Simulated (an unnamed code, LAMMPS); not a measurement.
# Settings and their price: amorphous Si0.40C0.60 (202 atoms)

Density of this cell: 2.88 g/cm³. The cell holds 202 atoms: 81 Si and 121 C. Cell: a = 12.910 Å, b = 12.910 Å, c = 12.910 Å, α = 90.0°, β = 90.0°, γ = 90.0°. 202 atoms (81 Si, 121 C) placed at random at 2.88 g/cm³, melted at 4500 K for 10 ps at fixed volume with the Erhart-Albe potential (Erhart and Albe, Phys. Rev. B 71, 035211 (2005)). Quenched from 4500 K to 700 K at 100 K/ps and fixed volume, held 5 ps, then minimised at fixed cell.

Geometry: as built.

Reference run: Kohn-Sham DFT, PBE, PAW (set soft_2), plane waves (unnamed code), cutoff 420 eV, Γ point, fermi-dirac smearing of 0.025 eV.

```
r.m.s. force component                           : 0.8327 eV/Å
pressure                                         : 4.456 GPa
spacing of highest filled and lowest empty level : 0.0195 eV
SCF cycles                                       : 10
time                                             : 67 s on 4 threads of Arm Neoverse V2, shared host
```

Q: Estimate how much each variant changes the results, and its time and memory.
- dispersion D3(BJ)+ATM
- cutoff 200 eV
- cutoff 250 eV
- accuracy high

Differences are against the plane-wave reference (Kohn-Sham DFT, PBE, PAW (set soft_2), plane waves), whose r.m.s. force component is 0.833 eV/Å. Energies are set beside the reference only for runs with its functional, potentials and electron count. The program adds a Pulay correction for the finite basis to its stress, so pressure follows the cutoff otherwise than in a code without one. Times are for 4 threads of Arm Neoverse V2, shared host. The reference's time includes ELF and grids, which some other runs skip.

| run | Δ force, r.m.s. (meV/Å) | share of r.m.s. force (%) | Δ energy (meV/atom) | Δ pressure (GPa) | cycles | time | host memory (GiB) |
| --- | --- | --- | --- | --- | --- | --- | --- |
| reference | - | - | - | - | 10 | 67 s | 3.3 |
| dispersion D3(BJ)+ATM | 38.3 | 4.60 | - | -2.57 | 10 | 67 s | 3.3 |
| cutoff 200 eV | 449 | 53.9 | 986 | 10.3 | 11 | 30 s | 1.4 |
| cutoff 250 eV | 203 | 24.4 | 285 | 3.39 | 10 | 35 s | 1.9 |
| accuracy high | 0.007 | 9.0e-4 | 0 | 0 | 12 | 68 s | 3.5 |

The change to dispersion D3(BJ)+ATM moves the forces by 38 meV/Å r.m.s. (4.6 %). Among numerical settings the force difference runs from 0.007 meV/Å (accuracy high) to 449 meV/Å (cutoff 200 eV). 

[Logs are printed without paths, hosts, clocks, repeated set-up lines and the standing remarks that a program may print on its own settings, such as how far it seeks lower states.]

[Hosts, paths, dates, database ids (printed as entryN), source tags and the programs' standing remarks are cut or masked in the printed files.]
